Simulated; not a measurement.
## Pt(111) slab, 5 layers: phonon inputs changed

Wanted: the effect of changed and faulty phonon settings on Pt(111) slab, 5 layers.

Calculated with an electronic-structure code; DFT PBE, scalar-relativistic, plane waves, PAW; PAW set soft_1.

## (1) The structure

The cell holds 5 atoms: 5 Pt. Its edges and angles: a = 2.738 Å, b = 2.738 Å, c = 41.906 Å, α = 90.0°, β = 90.0°, γ = 120.0°. Vacuum lies along c.

## (2) Modes at Γ

The cell comes from relaxations at this level that are not shown. The zone centre comes first: it holds the modes that light can see, as far as symmetry allows. No field response is asked, since the mesh shows no gap.

The input, input.yaml:

```yaml
crystal:
  lattice:
    - [2.7382988311, 0.0, 0.0]
    - [-1.3691494156, 2.3714363509, 0.0]
    - [0.0, 0.0, 41.9057426956]
  atoms:
    - { symbol: Pt, position: [0.0, 0.0, 0.1501112674] }
    - { symbol: Pt, position: [0.3333333333, 0.6666666667, 0.2069318321] }
    - { symbol: Pt, position: [0.6666666667, 0.3333333333, 0.2631244381] }
    - { symbol: Pt, position: [0.0, 0.0, 0.3193170441] }
    - { symbol: Pt, position: [0.3333333333, 0.6666666667, 0.3761376088] }
  periodic: [true, true, false]
kpoints:
  mp_grid: { grid: [18, 18, 1] }
hamiltonian:
  xc: pbe
  pseudopotentials: { kind: paw, paw: { folder: soft_1 } }
scf:
  occupations: { method: methfessel_paxton, width: 0.2 }
output:
  eigenvalues: true
phonons:
  method: dfpt
```

Command:

```
$ dft run input.yaml --threads 4 --pin off --max-ram 16384MiB --backend cpu --events-out ev --progress --plain --runs-dir out
```

Numbers of over 12 decimals in the logs are rounded to 6 here.

The log of the run:

```text
Warning: crystal.symmetry: narrowed to the stabiliser of the run's FFT grids — unitary ops 12 → 6. A phonons.method: dfpt run fills in the rows of the dynamical matrix that it does not solve by its symmetry operations, which is exact only for operations that map its FFT grids onto themselves: filled in by any other, the frequencies could depend on the order in which like atoms are typed, or, by more than the grids' own error, on where the crystal sits among the grids' points. Excluded: 6 operations. The run can therefore solve more perturbations, solve them on more k-points, or both, and cost more. [rest of the remark cut]
Engine: dft, aarch64-unknown-linux-gnu
Pseudopotentials: kind: paw
Pseudopotential: Pt, paw, valence charge 18, recommended cutoff 420 eV (normal), soft_1/Pt.paw
Functional definition: PBE
  parameter kappa = 0.804
  parameter beta = 0.066725
  exchange = pbe_x(kappa = kappa, mu = beta*pi^2/3)
  correlation = pbe_c(beta = beta)
Crystal: 5 atoms, lattice volume = 272.123 Å³
Basis set: ecut = 420 eV, 5355 PW (Γ), exchange–correlation on 40×40×576 points (8 copies of the dense FFT grid, shifted against one another)
Bands: 54, of which v1, the nominal top of the filled ones, is band 45 counted from 1 (44 counted from 0)
Symmetry: 12 space group operations
k-points: 91 of 324 (irreducible under 2 space group operations, time reversal used)
Non-local potential: Pt, projectors of the file, l = 0: 3, l = 1: 2, l = 2: 2, l = 3: 1
PAW form: soft (Blöchl's): semilocal exchange-correlation on the pseudo side does not see the compensation charge
PAW one-centre angular grid: Pt, 590 points (default); XC on 64 Gauss nodes
Initial density: superposition of atomic densities (neutral atoms: chi_scale 0, normalization atom)
Initial wavefunctions: pseudopotential atomic-orbital guess
Functional: x = pbe(κ = 0.804, μ = 0.219515), c = pbe(β = 0.066725)
SCF iter   1: F=—  HF=-62624.151055 eV  |F-HF|=—  |Δ(HF+E_count)|=         —  Δρ=4.88e-2  dr2=9.38e0  ethr=3.10e-3  ⟨swp⟩=16.5  Hψ=36642  notcnv=0
preconditioner: auto → LDOS  [metal: Δε(μ)=0.009 eV  Ē_g=7.361 eV  σ=0.200 eV  W_gap=0.04  n_scr=30 (ndim 8)  ℏωp=15.9 eV  f_vac=0.684  D(μ)=8.27/eV (n_scr^D=30)  β→1.0]
SCF iter   2: F=—  HF=-62623.796679 eV  |F-HF|=—  |Δ(HF+E_count)|=   3.54e-1  S|Δr|=    0.00e0  Δρ=4.01e-2  dr2=6.07e0  ethr=3.10e-3  ⟨swp⟩=3.6  Hψ=13668  notcnv=0  defer=212
SCF iter   3: F=—  HF=-62622.394043 eV  |F-HF|=—  |Δ(HF+E_count)|=    1.40e0  S|Δr|=    0.00e0  Δρ=7.56e-3  dr2=9.19e-1  ethr=3.10e-3  ⟨swp⟩=3.1  Hψ=12053  notcnv=0  defer=221
SCF iter   4: F=—  HF=-62622.397577 eV  |F-HF|=—  |Δ(HF+E_count)|=   3.53e-3  S|Δr|=    0.00e0  Δρ=4.47e-3  dr2=3.17e-1  ethr=1.02e-3  ⟨swp⟩=2.7  Hψ=9972  notcnv=0  defer=234
SCF iter   5: F=—  HF=-62622.367145 eV  |F-HF|=—  |Δ(HF+E_count)|=   3.04e-2  S|Δr|=    0.00e0  Δρ=2.33e-3  dr2=4.07e-2  ethr=3.52e-4  ⟨swp⟩=3.4  Hψ=9736  notcnv=0  defer=234
SCF iter   6: F=—  HF=-62622.364504 eV  |F-HF|=—  |Δ(HF+E_count)|=   2.64e-3  S|Δr|=    0.00e0  Δρ=5.42e-4  dr2=1.51e-3  ethr=4.53e-5  ⟨swp⟩=3.7  Hψ=9968  notcnv=0  defer=234
SCF iter   7: F=—  HF=-62622.364318 eV  |F-HF|=—  |Δ(HF+E_count)|=   1.86e-4  S|Δr|=    0.00e0  Δρ=2.71e-4  dr2=1.36e-4  ethr=1.68e-6  ⟨swp⟩=3.4  Hψ=11237  notcnv=0  defer=234
SCF iter   8: F=—  HF=-62622.364366 eV  |F-HF|=—  |Δ(HF+E_count)|=   4.78e-5  S|Δr|=    0.00e0  Δρ=1.30e-4  dr2=3.60e-5  ethr=1.51e-7  ⟨swp⟩=3.5  Hψ=11828  notcnv=0  defer=234
SCF iter   9: F=—  HF=-62622.364351 eV  |F-HF|=—  |Δ(HF+E_count)|=   1.44e-5  S|Δr|=    0.00e0  Δρ=5.21e-5  dr2=6.57e-6  ethr=4.00e-8  ⟨swp⟩=3.4  Hψ=10133  notcnv=0  defer=234
SCF iter  10: F=—  HF=-62622.364709 eV  |F-HF|=—  |Δ(HF+E_count)|=   3.58e-4  S|Δr|=    0.00e0  Δρ=1.11e-5  dr2=1.14e-6  ethr=7.30e-9  ⟨swp⟩=3.4  Hψ=11358  notcnv=0  defer=213
SCF iter  11: F=—  HF=-62622.364709 eV  |F-HF|=—  |Δ(HF+E_count)|=   1.58e-8  S|Δr|=    0.00e0  Δρ=6.05e-6  dr2=2.96e-7  ethr=1.27e-9  ⟨swp⟩=2.1  Hψ=7309  notcnv=0  defer=213
SCF iter  12: F=—  HF=-62622.364709 eV  |F-HF|=—  |Δ(HF+E_count)|=   8.79e-8  S|Δr|=    0.00e0  Δρ=2.81e-6  dr2=1.06e-7  ethr=3.29e-10  ⟨swp⟩=3.1  Hψ=8523  notcnv=0  defer=213
SCF iter  13: F=—  HF=-62622.364709 eV  |F-HF|=—  |Δ(HF+E_count)|=   1.11e-8  S|Δr|=    0.00e0  Δρ=1.21e-6  dr2=5.68e-9  ethr=1.18e-10  ⟨swp⟩=3.0  Hψ=8136  notcnv=0  defer=213
SCF iter  14: F=—  HF=-62622.364709 eV  |F-HF|=—  |Δ(HF+E_count)|=   1.60e-8  S|Δr|=    0.00e0  Δρ=4.03e-7  dr2=1.60e-9  ethr=6.32e-12  ⟨swp⟩=3.6  Hψ=11069  notcnv=0  defer=213
SCF iter  15: F=—  HF=-62622.364709 eV  |F-HF|=—  |Δ(HF+E_count)|=   3.73e-9  S|Δr|=    0.00e0  Δρ=1.94e-7  dr2=2.36e-10  ethr=1.78e-12  ⟨swp⟩=3.2  Hψ=9099  notcnv=0  defer=213
SCF iter  16: F=-62622.364709 eV  HF=-62622.364709 eV  |F-HF|=1.46e-11  |Δ(HF+E_count)|=  6.11e-10  S|Δr|=    0.00e0  Δρ=4.14e-8  dr2=9.79e-12  ethr=1.00e-12  ⟨swp⟩=26.4  Hψ=48023  notcnv=0
SCF 1 converged in 16 iterations: F = -62622.364709 eV  dr2 = 9.79e-12
  greatest PAW one-centre occupation: 1.000 electrons in one spin orbital (limit 2), on the Pt atom at site 2 (counted from 0), in its partial waves of l = 0
DFPT response loops at Γ: preconditioner auto → none (partly filled bands, converged f_vac=0.684); β = 0.50; Broyden in place of MSR1
SCF converged after 16 iterations
Stability not checked: this state was not tested for a lower state beside it, because cold or Methfessel-Paxton smearing, or corrected tetrahedra, fill the levels in a way that the test cannot read (fill_not_monotonic; see scf.lower_state_search)
Free energy (F): -62622.364709 eV
Harris-Foulkes:  -62622.364709 eV  (|F-HF|=1.46e-11)
Internal energy: -62622.349975 eV  (E = F + TS)
E sigma→0 (E₀):  -62622.361026 eV
Entropy (-TS):   -0.014734 eV (-2.947 meV/atom)
Fermi energy:    -5.780398 eV
--- Per-component energies (eV) ---
  E_band       = -3238.345333
  E_kinetic    = 2980.995470
  E_local      = -751043.949273  (includes V_loc(G=0)·N_el)
  E_nonlocal   = 1019.116901
  E_hartree    = 373373.295208
  E_xc         = -1159.248388
  E_vxc        = -1353.540644  (∫ρ·V_xc dr)
  E_paw        = -47419.124436  (= ΣΔE_a)
  E_vpaw       = -1587.565744  (= ΣTr[D̂ρ^β])
  E_aug_tail   = 0.005790  (compensation charges beyond the density's cutoff)
  E_ewald      = 359626.558751
  E_smearing   = -0.014734  (= −TS)
  E_closure    = 0.000000  (closes the sum)
  Σ components = -62622.364709   (vs F -62622.364709, Δ=0.00e0)
--- Band table (eV; the first three rows and the last of 91) ---
  k-point 0: bands = [... 41 lower, -6.9865, -6.9865, -6.5195, -6.5195, -6.0456, -5.9986, -5.9986, -5.7900, ... 5 higher]
  k-point 1: bands = [... 41 lower, -6.9927, -6.9793, -6.6586, -6.5263, -6.4819, -6.2368, -6.0025, -5.7875, ... 5 higher]
  k-point 2: bands = [... 41 lower, -7.2204, -7.1201, -7.0341, -6.7634, -6.5488, -6.0155, -5.9296, -5.7816, ... 5 higher]
  k-point 90: bands = [... 41 lower, -6.4257, -5.8419, -5.6568, -5.4174, -3.5257, -3.1810, -2.5598, -1.4418, ... 5 higher]
  ° read free of the cell's end (the report's vacuum.weakly_bound_levels)
--- Phonons (Γ-DFPT): 10 representative perturbations + reference, on 91 of 324 k-points (Σ response iterations 68) ---
  ASR residual: 1.648e-4 → 0.000e0 eV/Å²; symmetrization residual: 3.152e-4 eV/Å²
  The last average, over the group as it would stand without the narrowing to the FFT grids, took up to 2.119e-5 eV/Å² of the zone centre's force constants
  ASR residual per site (eV/Å²): 1.60e-4 1.32e-4 8.90e-5 1.16e-4 1.65e-4
  Γ frequencies (cm⁻¹): -5.98 -5.98 0.00 0.00 0.00 22.20 22.20 47.12 47.12 53.70 66.32 66.32 102.86 140.49 170.70
  non-analytic LO–TO correction: not included (Born effective charges unavailable; polar crystals: no LO–TO splitting at Γ)
```

It took 12 min on 4 threads of Arm Neoverse V1, shared host; peak memory 3.2 GiB.

In the SCF lines HF is the Harris–Foulkes energy and dr2 the Hartree energy of the density residual, in eV; the loop may stop once dr2 is under the threshold and the program's other checks hold. Hψ counts applications of the Hamiltonian.

Numbers from this step:

```yaml
gap_on_the_k_mesh: 0 eV
sum_rule_residual_before_enforcement: 1.65e-4 eV/Å²
point_group: -3m
area_per_atom: 1.299 Å²
highest_optical_mode_at_the_zone_centre_no_lo_to_term: 170.7 cm⁻¹
lowest_optical_zone_centre_mode: -5.98 cm⁻¹
```

Patterns of degenerate modes are one choice out of their space. Modes at Γ (negative means imaginary):

| mode | frequency (cm⁻¹) | symmetry |
| --- | --- | --- |
| 1 | -6.0 | Eg |
| 2 | -6.0 | Eg |
| 3 | 0.0 | acoustic |
| 4 | 0.0 | acoustic |
| 5 | 0.0 | acoustic |
| 6 | 22.2 | Eu |
| 7 | 22.2 | Eu |
| 8 | 47.1 | Eg |
| 9 | 47.1 | Eg |
| 10 | 53.7 | A1g |
| 11 | 66.3 | Eu |
| 12 | 66.3 | Eu |
| 13 | 102.9 | A2u |
| 14 | 140.5 | A1g |
| 15 | 170.7 | A2u |

Displacements in mode 7 (22.2 cm⁻¹), the largest set to 1:
```
Pt1 -0.90 -0.15  0.00
Pt2  0.40  0.06  0.00
Pt3  1.00  0.16  0.00
Pt4  0.40  0.06  0.00
Pt5 -0.90 -0.15  0.00
```

Displacements in mode 10 (53.7 cm⁻¹), the largest set to 1:
```
Pt1  0.00  0.00 -1.00
Pt2  0.00  0.00 -0.63
Pt3  0.00  0.00  0.00
Pt4  0.00  0.00  0.63
Pt5  0.00  0.00  1.00
```

Before it was imposed, the acoustic sum rule was missed by 1.6e-4 eV/Å². Small misses are needed for a sound result but don't prove that mesh and cutoff are converged. The lowest optical mode is slightly imaginary, 6.0i cm⁻¹, too near zero to call.

## (3) The dispersion

Stability and thermal properties need the whole zone. Linear response on a 2×2×1 q mesh gives force constants as far as a supercell of that size would.

Edit input.yaml of step 2 so:

```diff
@@ -23 +23,10 @@
   method: dfpt
+  qmesh: [2, 2, 1]
+  temperatures: { t_max: 1000, t_step: 50 }
+  qpath:
+    path:
+      - [0.0, 0.0, 0.0]
+      - [0.5, 0.0, 0.0]
+      - [0.33333333, 0.33333333, 0.0]
+      - [0.0, 0.0, 0.0]
+    npoints: 10
```

The log of the run:

```text
[...]
Crystal: 5 atoms, lattice volume = 272.123 Å³
Basis set: ecut = 420 eV, 5355 PW (Γ), exchange–correlation on 40×40×576 points (8 copies of the dense FFT grid, shifted against one another)
Bands: 54, of which v1, the nominal top of the filled ones, is band 45 counted from 1 (44 counted from 0)
Symmetry: 12 space group operations
k-points: 37 of 324 (irreducible under 6 space group operations, time reversal used)
[...]
SCF iter   1: F=—  HF=-62624.150199 eV  |F-HF|=—  |Δ(HF+E_count)|=         —  Δρ=4.88e-2  dr2=9.37e0  ethr=3.10e-3  ⟨swp⟩=16.3  Hψ=14807  notcnv=0
[...]
SCF iter  17: F=-62622.364709 eV  HF=-62622.364709 eV  |F-HF|=3.71e-10  |Δ(HF+E_count)|=  2.91e-11  S|Δr|=    0.00e0  Δρ=1.06e-8  dr2=3.26e-13  ethr=1.00e-12  ⟨swp⟩=9.1  Hψ=11438  notcnv=0
SCF 1 converged in 17 iterations: F = -62622.364709 eV  dr2 = 3.26e-13
[...]
phonons: the bands overlap, so this run is a metal and interpolates without the dipole-dipole term. If the crystal is really an insulator or semiconductor, its LO-TO splitting is missing
NSCF: frozen V_eff on 37 k-points
[...]
DFPT response loops at q = (0, 0, 0) (fractional): preconditioner auto → none (partly filled bands, converged f_vac=0.684); β = 0.50; Broyden in place of MSR1
[...]
SCF converged after 17 iterations
[...]
Free energy (F): -62622.364709 eV
[...]
Internal energy: -62622.349975 eV  (E = F + TS)
E sigma→0 (E₀):  -62622.361026 eV
Entropy (-TS):   -0.014734 eV (-2.947 meV/atom)
Fermi energy:    -5.780401 eV
[...]
--- Band table (eV; the first three rows and the last of 37) ---
  k-point 0: bands = [... 41 lower, -6.9865, -6.9865, -6.5195, -6.5195, -6.0456, -5.9986, -5.9986, -5.7900, ... 5 higher]
  k-point 1: bands = [... 41 lower, -6.9927, -6.9793, -6.6586, -6.5263, -6.4819, -6.2368, -6.0025, -5.7875, ... 5 higher]
  k-point 2: bands = [... 41 lower, -7.2204, -7.1201, -7.0341, -6.7634, -6.5489, -6.0155, -5.9296, -5.7816, ... 5 higher]
  k-point 36: bands = [... 41 lower, -6.3329, -6.1268, -6.0355, -6.0355, -0.7022, -0.7022, -0.6530, -0.0026, ... 5 higher]
  ° read free of the cell's end (the report's vacuum.weakly_bound_levels)
--- Phonons (Γ-DFPT): 10 representative perturbations + reference (Σ response iterations 60) ---
  ASR residual: 2.101e-4 → 0.000e0 eV/Å²; symmetrization residual: 3.478e-4 eV/Å²
[...]
ASR residual per site (eV/Å²): 1.46e-4 2.10e-4 7.86e-5 1.29e-4 8.39e-5
[...]
--- Phonons (arbitrary-q DFPT): 2 irreducible q on the 2×2×1 mesh ---
  q = [0.0000, 0.0000, 0.0000] (star 1, of the zone-centre solve; hermiticity 6.08e-5, symmetrization 3.05e-11, taken by the last average 1.56e-5): -5.98 -5.98 -0.00 -0.00 -0.00 22.20 22.20 47.13 47.13 53.70 66.32 66.32 102.86 140.49 170.70
  q = [0.0000, -0.5000, 0.0000] (star 3, 15 solved perturbations on 91 of 324 k-point pairs; hermiticity 6.76e-6, symmetrization 1.82e-6, taken by the last average 6.33e-6): 71.33 72.29 86.21 101.41 104.94 105.06 109.60 115.63 118.23 123.08 166.48 166.49 190.09 190.68 198.49
  sum rule: each row above includes the acoustic sum rule's correction from the zone centre's row sums; it moved no ω² by more than (0.54 cm⁻¹)²
  mesh force constants: q→R imaginary residual 1.08e-17; ASR residual 2.101e-4 → 0.000e0 eV/Å²; symmetrization residual 1.421e-14 eV/Å²
  interpolated dispersion: 31 rows × 15 modes
  density of states and harmonic sums: on the 26×26×1 q-mesh, interpolated from the force constants of a 2×2×1 supercell (no non-analytic term)
  largest difference from the sums on the solved wave vectors: F 2.05e-1 eV, S 3.08e-4 and C_V 1.02e-4 eV/K
  zero-point energy: 0.106408 eV/cell   skipped modes (ω ≤ 0): 10, of them read as no rigid motion or as one in doubt: 7 (5.621e-2 modes/cell left out, lowest -11.97 cm⁻¹)   left out of the sums: 4.04e-3 of the cell's modes: C_V's classical limit lies that fraction below 3 k_B per atom; for a crystal, a wire or a layer, F and S can be off by more, and a phonons.interpolated_qmesh denser along its periods is the remedy for the sampling
```

The job ended after 21 min (4 threads; peak memory 3.1 GiB; 84 min of CPU time).

This step gave:

```yaml
sum_rule_residual_before_enforcement: 2.10e-4 eV/Å²
lowest_frequency_on_the_path: -12.02 cm⁻¹
highest_frequency_on_the_path_or_at_a_solved_wavevector: 198.5 cm⁻¹
lowest_mode_on_the_q_mesh_acoustic_modes_at_gamma_apart: -5.98 cm⁻¹
```

Frequencies (cm⁻¹) solved at each irreducible wavevector; negative means imaginary. Frequencies by wavevector, by row:

| q in reciprocal lattice units | star | mode 1 | mode 2 | mode 3 | mode 4 | mode 13 | mode 14 | mode 15 |
| --- | --- | --- | --- | --- | --- | --- | --- | --- |
| 0 0 0 | 1 | -6 | -6 | 0 | 0 | 102.9 | 140.5 | 170.7 |
| 0 -0.5 0 | 3 | 71.3 | 72.3 | 86.2 | 101.4 | 190.1 | 190.7 | 198.5 |

Symmetry leaves 2 wavevectors to solve. The lowest mode among them, the acoustic zeros apart, lies at Γ and is slightly imaginary, 6.0i cm⁻¹, too near zero to call. Between them the interpolated path dips to 12i cm⁻¹.

## (4) Test: a key typed from memory

The change under test: a key typed from memory. Against the base run the input also has no q mesh and a cap on SCF iterations.

This step: DFT PBE, scalar-relativistic, plane waves, PAW.

Edit input.yaml of step 3 so:

```diff
@@ -19,2 +19,3 @@
   occupations: { method: methfessel_paxton, width: 0.2 }
+  max_iter: 70
 output:
@@ -23,10 +24,2 @@
   method: dfpt
-  qmesh: [2, 2, 1]
-  temperatures: { t_max: 1000, t_step: 50 }
-  qpath:
-    path:
-      - [0.0, 0.0, 0.0]
-      - [0.5, 0.0, 0.0]
-      - [0.33333333, 0.33333333, 0.0]
-      - [0.0, 0.0, 0.0]
-    npoints: 10
+  eigenvector: [2, 2, 2]
```

The log of the run:

```text
Error: YAML parse error: error: line 25 column 3: unknown field `eigenvector`, expected one of method, supercell, amplitude, qpath, qmesh, interpolated_qmesh, qpoints, eigenvectors, temperatures, dr2_threshold, exx_dynamical_matrix_threshold, symmetry_images, mixed_precision, dielectric, raman, dynamical_quadrupoles, non_analytic_term, field_mesh, carrier_screening, isolated, response_accuracy, lo_to_directions, rigi [...]
  --> <input>:25:3
   |
23 | phonons:
24 |   method: dfpt
25 |   eigenvector: [2, 2, 2]
   |   ^ unknown field `eigenvector`, expected one of method, supercell, amplitude, qpath, qmesh, interpolated_qmesh, qpoints, eigenvectors, temperatures, dr2_threshold, exx_dynamical_matrix_threshold, symmetry_images, mixed_precision, dielectric, raman, dynamical_quadrupoles, non_analytic_term, field_mesh, carrier_screening, isolated, response_accuracy, lo_to_directions, rigid_motions, displaced_sites, displacement_patterns, masses, electron_phonon_deformation_potentials, third_order, lattice_thermal_conductivity, electrical_resistivity, superconductivity, electron_phonon_force_constants, electron_occupations, carrier_mobility, self_consistent, thermal_expansion, commensurate_couplings
```

The job ended after 0.03 s (4 threads; peak memory 0.023 GiB).

The program refused the input before any cycle.

The program's message: “Error: YAML parse error: error: line 25 column 3: unknown field `eigenvector`, expected one of method, supercell, amplitude, qpath, qmesh, interpolated_qmesh, qpoints, eigenvectors, temperatures, dr2_ …”

A key was misspelt on purpose.

[end of part 1 of 2]

[Logs are printed without paths, hosts, clocks, repeated set-up lines and the standing remarks that a program may print on its own settings, such as how far it seeks lower states.]

[Hosts, paths, dates, database ids (printed as entryN), source tags and the programs' standing remarks are cut or masked in the printed files.]
